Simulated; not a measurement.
**Sensitivity of the G0W0 gap of SnS (puckered monolayer (GeS type))**

Aim: change settings of a G0W0 run on SnS (puckered monolayer (GeS type)) and see what moves.

Main program and level: unnamed code; G0W0 on PBE, plane waves, PAW; PAW set soft_1.

In doubt: GW ran without a cut-off Coulomb interaction for the vacuum (step 4), so the values of those runs are not to be relied on.

## 1. The structure

The cell holds 4 atoms: 2 Sn and 2 S. Cell: a = 4.320 Å, b = 4.069 Å, c = 28.900 Å, α = 90.0°, β = 90.0°, γ = 90.0°. Vacuum lies along c.

The structure was relaxed with PBE. The runs that relaxed it are not among those shown. The Coulomb interaction is cut off across the vacuum.

## 2. The base run: 4×4×1 mesh, 618 empty bands, screening to 66 eV, PAW set soft_1 files

Now the one-shot GW correction: screening in the RPA, then the self-energy of the levels asked for. This step takes PAW set soft_1 files.

input.yaml reads:

```yaml
crystal:
  lattice:
    - [4.3204508104, 0.0, 0.0]
    - [0.0, 4.0691825587, 0.0]
    - [0.0, 0.0, 28.9]
  atoms:
    - { symbol: Sn, position: [0.0908277347, 0.0, 0.5493974955] }
    - { symbol: S, position: [0.5091722653, 0.5, 0.5394904104] }
    - { symbol: Sn, position: [0.5908277347, 0.5, 0.4506025045] }
    - { symbol: S, position: [0.0091722653, 0.0, 0.4605095896] }
  periodic: [true, true, false]
kpoints:
  mp_grid: { grid: [4, 4, 1] }
hamiltonian:
  xc: pbe
  pseudopotentials: { kind: paw, paw: { folder: soft_1 } }
scf:
  occupations: { method: fixed }
gw:
  n_empty_bands: 618
  ecut_chi: 66.0
  qp_bands: [v2, c2]
  qp_kpoints: band_edges
  screening: { model: contour_deformation }
```

Command:

```console
dft run input.yaml --threads 3 --pin off --max-ram 92160MiB --backend cuda --events-out ev --progress --plain --runs-dir out --devices 1 --max-vram 13GiB
```

Numbers of over 12 decimals in the logs are rounded to 6 here.

Log:

```text
GPUs: using 1 of 1 available (devices: 1).
Engine: dft, x86_64-unknown-linux-gnu
Pseudopotentials: kind: paw
Pseudopotential: Sn, paw, valence charge 14, recommended cutoff 420 eV (normal), soft_1/Sn.paw
Pseudopotential: S, paw, valence charge 6, recommended cutoff 420 eV (normal), soft_1/S.paw
Functional definition: PBE
  parameter kappa = 0.804
  parameter beta = 0.066725
  exchange = pbe_x(kappa = kappa, mu = beta*pi^2/3)
  correlation = pbe_c(beta = beta)
device memory: the entry about to start is reckoned to put 1.9 GiB on a device that reports 58.6 GiB free (of which the cap on the GPU budget leaves the run 13.0 GiB)
GPU FFT provider: cuFFT
GPU libraries: cuBLAS 13.8.2, cuFFT 12.4.0, cuSOLVER 12.3.4
Crystal: 4 atoms, lattice volume = 508.082 Å³
Basis set: ecut = 420 eV, 9895 PW (Γ)
Bands: 24, of which v1, the nominal top of the filled ones, is band 20 counted from 1 (19 counted from 0)
Symmetry: 4 space group operations
Space group: Pmn21 (ITA 31), of the structure as read, at distance tolerance 8.0e-5 Å
k-points: 9 of 16 (time reversal used)
Non-local potential: Sn, projectors of the file, l = 0: 2, l = 1: 2, l = 2: 2, l = 3: 1
Non-local potential: S, projectors of the file, l = 0: 2, l = 1: 2, l = 2: 1
PAW form: soft (Blöchl's): semilocal exchange-correlation on the pseudo side does not see the compensation charge
PAW one-centre angular grid: Sn, 590 points (default); XC on 64 Gauss nodes
PAW one-centre angular grid: S, 110 points (default); XC on 64 Gauss nodes
Initial density: superposition of atomic densities (neutral atoms: chi_scale 0, normalization atom)
Initial wavefunctions: pseudopotential atomic-orbital guess
GPU buffer pool allocated for 180000 grid points (all kernels)
GPU transforms: local potential and band sums: pruned to the plane-wave sphere, on 30×27×200
Functional: x = pbe(κ = 0.804, μ = 0.219515), c = pbe(β = 0.066725)
SCF iter   1: F=—  HF=-13855.250853 eV  |F-HF|=—  |Δ(HF+E_count)|=         —  Δρ=1.65e-2  dr2=3.18e0  ethr=3.10e-3  ⟨swp⟩=8.0  Hψ=1148  notcnv=0  defer=17
preconditioner: auto → Resta (q_TF=auto, 1.786 Å⁻¹)  ε∞=1.4  [insulator: Δε(μ)=2.268 eV  Ē_g=15.908 eV  n_scr=52 (ndim 8)  ℏωp=10.4 eV  f_vac=0.739  ε∞_Penn≈1.4  vacuum switching on, ρ_ref=1.8e-2 e/Å³]
SCF iter   2: F=—  HF=-13854.452725 eV  |F-HF|=—  |Δ(HF+E_count)|=   7.98e-1  Δρ=7.84e-3  dr2=3.72e-1  ethr=3.10e-3  ⟨swp⟩=4.3  Hψ=505  notcnv=0  defer=17
SCF iter   3: F=—  HF=-13854.380658 eV  |F-HF|=—  |Δ(HF+E_count)|=   7.21e-2  Δρ=3.39e-3  dr2=4.92e-2  ethr=9.30e-4  ⟨swp⟩=4.1  Hψ=479  notcnv=0  defer=18
SCF iter   4: F=—  HF=-13854.383275 eV  |F-HF|=—  |Δ(HF+E_count)|=   2.62e-3  Δρ=8.96e-4  dr2=7.35e-3  ethr=1.23e-4  ⟨swp⟩=3.9  Hψ=465  notcnv=0  defer=18
[...]
k-point 1: bands = [... 16 lower, -7.1264, -6.2719, -5.4283, -5.1314, -2.4307, -2.2777, -1.3480, -1.0142]
  k-point 2: bands = [... 16 lower, -6.4883, -6.4883, -5.1694, -5.1694, -2.8592, -2.8592, -1.8456, -1.8456]
  k-point 8: bands = [... 16 lower, -7.8374, -7.8374, -6.0995, -6.0995, -1.0119, -1.0119, -0.1406, -0.1406]
  ° read free of the cell's end (the report's vacuum.weakly_bound_levels)
--- G₀W₀: contour deformation, 6 samples at zero and on the imaginary axis and 1 off it, 16 q-points, 618 empty bands' worth ---
  eigenvalues of the whole cell's RPA ε∞ on this k-mesh (on a slab, of 1 + 4πα/V) = 1.1761, 2.8432, 2.8545; static W/v taken at q = 0 is 0.543532
  band pass: the eigensolver left bands unlocked in 1 slot; of largest residual, k=6: 1 band unlocked, the lowest band 642 (counted from 1), max residual 2.42e-4 eV over all its bands; `*` marks the rows of those k-points, and any row can be off: every row's sums read bands of every k-point
  gw.qp_kpoints: band_edges: 6 of 9 stored k-points solved, in 1 pass; an edge of the gap read off the rows below is read off those points alone
    valence top: of the k-points left out ik 7 came nearest to being solved in a further pass, in band 20 (counted from 1, as in the quasiparticle table): it holds the edge there only if its correction is more favourable than any solved in that band by at least 0.915 eV; those differ by 0.102 eV
    conduction bottom: of the k-points left out ik 5 came nearest to being solved in a further pass, in band 21 (counted from 1, as in the quasiparticle table): it holds the edge there only if its correction is more favourable than any solved in that band by at least 0.952 eV; those differ by 0.117 eV
    ik  band        ε_KS         Σx   Σc(E_QP)       V_xc       Z   E_QP_lin       E_QP  E_QP is
     0    19     -6.3280   -16.7248     2.3312   -13.8724  0.6964    -6.8617    -6.8491  root
     0    20     -4.8059   -17.1445     1.5592   -15.1105  0.7229    -5.2872    -5.2806  root
     0    21     -2.9225    -5.4173    -2.9140    -8.7068  0.7713    -2.5433    -2.5471  root
     0    22     -1.2363    -6.1840    -3.7455   -10.3545  0.7484    -0.8058    -0.8114  root
     1    19     -5.4283   -16.2696     1.3771   -14.4093  0.7251    -5.9183    -5.9114  root
     1    20     -5.1314   -16.2794     1.4781   -14.2679  0.7234    -5.6738    -5.6648  root
     1    21     -2.4307    -5.7429    -3.0734    -9.2435  0.7647    -1.9980    -2.0034  root
     1    22     -2.2777    -7.8459    -3.3137   -11.6727  0.7510    -1.7570    -1.7646  root
[...]
4    19     -5.7582   -15.7712     1.4710   -13.7586  0.7203    -6.3102    -6.2998  root
     4    20     -4.9712   -16.1584     1.2808   -14.3690  0.7279    -5.4873    -5.4797  root
     4    21     -2.5379    -7.1308    -3.2076   -10.8216  0.7583    -2.0481    -2.0547  root
     4    22     -1.7181    -8.7566    -3.3491   -12.6974  0.7414    -1.1144    -1.1265  root
     6    19     -4.9486   -15.1465     0.8271   -13.8551  0.7353    -5.4187    -5.4130  root *
     6    20     -4.9486   -15.1465     0.8271   -13.8551  0.7353    -5.4187    -5.4130  root *
     6    21     -2.6972    -8.9101    -2.9574   -12.3600  0.7514    -2.1983    -2.2047  root *
     6    22     -2.6972    -8.9101    -2.9574   -12.3600  0.7514    -2.1983    -2.2047  root *
[key lines of the parts left out:]
SCF converged after 8 iterations
Free energy (F): -13854.382498 eV
Fermi energy:    -4.805911 eV
```

Wall time 23 s (1 × NVIDIA H100 80GB HBM3 (shared by 6 runs) with 3 threads of AMD EPYC 7R13 (Zen 3), shared host); peak memory 2.6 GiB; 33 s of CPU time.

The column dr2 measures how far the density is from self-consistency, as an energy; F and HF (Harris–Foulkes) agree once it is small.

Numbers from this step:

```yaml
bands_summed: 638
plane_waves_in_the_screening_matrix: 591
q_points_in_the_mesh: 16
g0w0_gap_on_the_mesh: 2.733 eV
k_of_the_valence_top: 0, 0, 0
k_of_the_conduction_bottom: 0, 0, 0
starting_gap_on_the_mesh: 1.883 eV
z_at_the_valence_top: 0.7229
z_at_the_conduction_bottom: 0.7713
least_direct_g0w0_gap_on_the_computed_points: 2.733 eV
```

The gap on the mesh goes from 1.88 eV to 2.73 eV, a correction of +0.85 eV. Between the two edge states, bare exchange in place of the xc potential would open the gap by 5.32 eV, and correlation takes back 4.47 eV.

## 3. Variant: taller cell

The cell differs from the one that the last finished run ended in (c 28.900 → 40.900 Å).

input.yaml, the sections that differ from step 2:

```yaml
crystal:
  lattice:
    - [4.3204508104, 0.0, 0.0]
    - [0.0, 4.0691825587, 0.0]
    - [0.0, 0.0, 40.9]
  atoms:
    - { symbol: Sn, position: [0.0908277347, 0.0, 0.5349043428] }
    - { symbol: S, position: [0.5091722653, 0.5, 0.5279039819] }
    - { symbol: Sn, position: [0.5908277347, 0.5, 0.4650956572] }
    - { symbol: S, position: [0.0091722653, 0.0, 0.4720960181] }
  periodic: [true, true, false]
gw:
  n_empty_bands: 875
  ecut_chi: 66.0
  qp_bands: [v2, c2]
  qp_kpoints: band_edges
  screening: { model: contour_deformation }
# kpoints, hamiltonian, scf: as in step 2
```

Log:

```text
GPUs: using 1 of 1 available (devices: 1).
[...]
GPU FFT provider: cuFFT
GPU libraries: cuBLAS 13.8.2, cuFFT 12.4.0, cuSOLVER 12.3.4
Crystal: 4 atoms, lattice volume = 719.051 Å³
Basis set: ecut = 420 eV, 14035 PW (Γ)
Bands: 24, of which v1, the nominal top of the filled ones, is band 20 counted from 1 (19 counted from 0)
[... 1 set-up line as in the run before ...]
[...]
k-points: 9 of 16 (time reversal used)
[...]
GPU buffer pool allocated for 259200 grid points (all kernels)
[...]
SCF iter   1: F=—  HF=-13855.250354 eV  |F-HF|=—  |Δ(HF+E_count)|=         —  Δρ=1.39e-2  dr2=3.18e0  ethr=3.10e-3  ⟨swp⟩=8.1  Hψ=1124  notcnv=0  defer=16
[...]
SCF iter   9: F=-13854.382494 eV  HF=-13854.382494 eV  |F-HF|=2.35e-9  |Δ(HF+E_count)|=   8.41e-8  Δρ=1.17e-6  dr2=8.70e-9  ethr=2.50e-10  ⟨swp⟩=13.1  Hψ=1069  notcnv=0
SCF 1 converged in 9 iterations: F = -13854.382494 eV  dr2 = 8.70e-9
[...]
NSCF: frozen V_eff on 9 k-points, pencils in batches of 32, up to order 96
[...]
NSCF: frozen V_eff on 9 k-points
G₀W₀ screening: q 1/9
[... further progress lines ...]
SCF converged after 9 iterations
Free energy (F): -13854.382494 eV
[...]
Internal energy: -13854.382494 eV  (E = F + TS)
E sigma→0 (E₀):  -13854.382494 eV
Fermi energy:    -4.806055 eV
[...]
--- Band table (eV; the first three rows and the last of 9) ---
  k-point 0: bands = [... 16 lower, -7.6002, -6.3450, -6.3281, -4.8061, -2.9227, -1.2364 (-1.2364°), -0.8403, -0.5437]
  k-point 1: bands = [... 16 lower, -7.1265, -6.2721, -5.4284, -5.1316, -2.4308, -2.2778, -1.3481, -1.0143]
  k-point 2: bands = [... 16 lower, -6.4884, -6.4884, -5.1695, -5.1695, -2.8593, -2.8593, -1.8457, -1.8457]
  k-point 8: bands = [... 16 lower, -7.8375, -7.8375, -6.0997, -6.0997, -1.0120, -1.0120, -0.1407, -0.1407]
  ° read free of the cell's end (the report's vacuum.weakly_bound_levels)
[...]
bands read: the sum over 895 bands ends inside a degenerate multiplet in 5 slots, whose members it reads at an even weight; the widest, k=2: bands 895 to 896 (counted from 1) at 1/2 each
[...]
0    19     -6.3281   -16.7249     2.3295   -13.8724  0.6964    -6.8636    -6.8509  root
     0    20     -4.8061   -17.1445     1.5575   -15.1105  0.7229    -5.2891    -5.2825  root
     0    21     -2.9227    -5.4172    -2.9153    -8.7067  0.7713    -2.5447    -2.5485  root
     0    22     -1.2364    -6.1840    -3.7472   -10.3544  0.7484    -0.8077    -0.8132  root
     1    19     -5.4284   -16.2696     1.3752   -14.4093  0.7251    -5.9204    -5.9134  root
     1    20     -5.1316   -16.2795     1.4763   -14.2679  0.7234    -5.6758    -5.6668  root
     1    21     -2.4308    -5.7428    -3.0747    -9.2435  0.7646    -1.9996    -2.0049  root
     1    22     -2.2778    -7.8459    -3.3155   -11.6727  0.7510    -1.7590    -1.7665  root
[...]
6    19     -4.9488   -15.1466     0.8251   -13.8551  0.7353    -5.4209    -5.4151  root
     6    20     -4.9488   -15.1466     0.8251   -13.8551  0.7353    -5.4209    -5.4151  root
     6    21     -2.6973    -8.9101    -2.9594   -12.3600  0.7514    -2.2005    -2.2068  root
     6    22     -2.6973    -8.9101    -2.9594   -12.3600  0.7514    -2.2005    -2.2068  root
```

Run time: 60 s. Hardware: 1 × NVIDIA H100 80GB HBM3 (shared by 6 runs) with 3 threads; peak memory 4.3 GiB.

The G0W0 gap on the mesh is 2.734 eV.

Against the base:

```tsv
setting	base	variant
empty bands	618	875
cell height (Å)	28.9	40.9
```

```tsv
quantity	variant	base
starting gap on the mesh	1.883	1.883
G0W0 gap on the mesh	2.734	2.733
least direct G0W0 gap on the computed points	2.734	2.733
Z at the valence top	0.723	0.723
Z at the conduction bottom	0.771	0.771
```

## 4. Variant: repeated sheets, Coulomb interaction not cut

The cell differs from the one that the last finished run ended in (c 40.900 → 26.800 Å).

input.yaml, the sections that differ from step 3:

```yaml
crystal:
  lattice:
    - [4.3204508104, 0.0, 0.0]
    - [0.0, 4.0691825587, 0.0]
    - [0.0, 0.0, 26.8]
  atoms:
    - { symbol: Sn, position: [0.0908277347, 0.0, 0.5532681948] }
    - { symbol: S, position: [0.5091722653, 0.5, 0.5425848082] }
    - { symbol: Sn, position: [0.5908277347, 0.5, 0.4467318052] }
    - { symbol: S, position: [0.0091722653, 0.0, 0.4574151918] }
  periodic: [true, true, true]
gw:
  n_empty_bands: 573
  ecut_chi: 66.0
  qp_bands: [v2, c2]
  qp_kpoints: band_edges
  screening: { model: contour_deformation }
# kpoints, hamiltonian, scf: as in step 3
```

Log:

```text
GPUs: using 1 of 1 available (devices: 1).
[...]
GPU FFT provider: cuFFT
GPU libraries: cuBLAS 13.8.2, cuFFT 12.4.0, cuSOLVER 12.3.4
Crystal: 4 atoms, lattice volume = 471.163 Å³
Basis set: ecut = 420 eV, 9187 PW (Γ)
Bands: 24, of which v1, the nominal top of the filled ones, is band 20 counted from 1 (19 counted from 0)
[... 1 set-up line as in the run before ...]
[...]
k-points: 9 of 16 (time reversal used)
[...]
GPU buffer pool allocated for 162000 grid points (all kernels)
[...]
SCF iter   1: F=—  HF=-13855.247860 eV  |F-HF|=—  |Δ(HF+E_count)|=         —  Δρ=1.72e-2  dr2=3.19e0  ethr=3.10e-3  ⟨swp⟩=6.1  Hψ=958  notcnv=0  defer=15
[...]
SCF iter   8: F=-13854.382555 eV  HF=-13854.382555 eV  |F-HF|=3.68e-8  |Δ(HF+E_count)|=   6.88e-7  Δρ=3.03e-6  dr2=3.13e-8  ethr=2.50e-10  ⟨swp⟩=8.9  Hψ=958  notcnv=0
SCF 1 converged in 8 iterations: F = -13854.382555 eV  dr2 = 3.13e-8
[...]
G₀W₀ screening: q 1/9
[... further progress lines ...]
SCF converged after 8 iterations
Free energy (F): -13854.382555 eV
[...]
Internal energy: -13854.382555 eV  (E = F + TS)
E sigma→0 (E₀):  -13854.382555 eV
Fermi energy:    -2.210688 eV
[...]
--- Band table (eV; the first three rows and the last of 9) ---
  k-point 0: bands = [... 16 lower, -5.0048, -3.7496, -3.7327, -2.2107, -0.3272, 1.3589, 1.7546, 2.0511]
  k-point 1: bands = [... 16 lower, -4.5311, -3.6767, -2.8330, -2.5362, 0.1646, 0.3176, 1.2473, 1.5810]
  k-point 2: bands = [... 16 lower, -3.8930, -3.8930, -2.5742, -2.5742, -0.2639, -0.2639, 0.7497, 0.7497]
  k-point 8: bands = [... 16 lower, -5.2421, -5.2421, -3.5043, -3.5043, 1.5834, 1.5834, 2.4547, 2.4547]
[...]
0    19     -3.7327   -16.7401     2.3835   -13.8724  0.6947    -4.2275    -4.2168  root
     0    20     -2.2107   -17.1806     1.6234   -15.1106  0.7211    -2.6631    -2.6574  root
     0    21     -0.3272    -5.3720    -2.9674    -8.7068  0.7689     0.0438     0.0401  root
     0    22      1.3589    -6.1838    -3.7794   -10.3544  0.7465     1.7548     1.7502  root
     1    19     -2.8330   -16.2861     1.4327   -14.4093  0.7233    -3.2829    -3.2772  root
     1    20     -2.5362   -16.3153     1.5419   -14.2680  0.7215    -3.0495    -3.0416  root
     1    21      0.1646    -5.7002    -3.1254    -9.2435  0.7623     0.5877     0.5825  root
     1    22      0.3176    -7.8387    -3.3502   -11.6727  0.7490     0.8080     0.8013  root
[...]
6    19     -2.3534   -15.1771     0.8894   -13.8551  0.7334    -2.7909    -2.7860  root
     6    20     -2.3534   -15.1771     0.8894   -13.8551  0.7334    -2.7909    -2.7860  root
     6    21     -0.1020    -8.8894    -2.9993   -12.3600  0.7494     0.3750     0.3692  root
     6    22     -0.1020    -8.8894    -2.9993   -12.3600  0.7494     0.3750     0.3692  root
```

Run time: 18 s. Hardware: 1 × NVIDIA H100 80GB HBM3 (shared by 6 runs) with 3 threads; peak memory 2.5 GiB.

Against the base:

```tsv
setting	base	variant
empty bands	618	573
cell height (Å)	28.9	26.8
Coulomb cut-off	across the vacuum	none
```

```tsv
quantity	variant	base
starting gap on the mesh	1.883	1.883
G0W0 gap on the mesh	2.697	2.733
least direct G0W0 gap on the computed points	2.697	2.733
Z at the valence top	0.721	0.723
Z at the conduction bottom	0.769	0.771
```

## 5. What came out

| Item | Value |
| --- | --- |
| base | 2.73 eV, 23 s |
| taller cell | 2.73 eV, 60 s |
| repeated sheets, Coulomb interaction not cut | 2.70 eV, 18 s |

In words: Taller cell: the gap moves by +0.001 eV and the time by a factor of 2.5. The variant differs from the base in empty bands and cell height together, so the change can't be laid to one of them. Repeated sheets, Coulomb interaction not cut: the gap moves by −0.04 eV; such settings are too crude to quote. The variant differs from the base in empty bands, cell height and Coulomb cut-off together, so the change can't be laid to one of them. All runs here use a coarse mesh and modest cutoffs; they test settings and are not final values. The mesh in the plane is coarse for a sheet; gap and any exciton binding can still move on denser ones. The many-body steps are scalar-relativistic: spin-orbit coupling is not in them.

[Paths, hosts, dates, memory and timing lines, banners, echoed tables and standing remarks are left out of the program output.]

[Logs are printed without paths, hosts, clocks, repeated set-up lines and the standing remarks that a program may print on its own settings, such as how far it seeks lower states.]

[Runs of the session that timed out or met a known fault of the program may be left out.]

[Cells called generated may have been cut or substituted from an entry of the Crystallography Open Database or the Materials Project.]

[Hosts, paths, dates, database ids (printed as entryN), source tags and the programs' standing remarks are cut or masked in the printed files.]
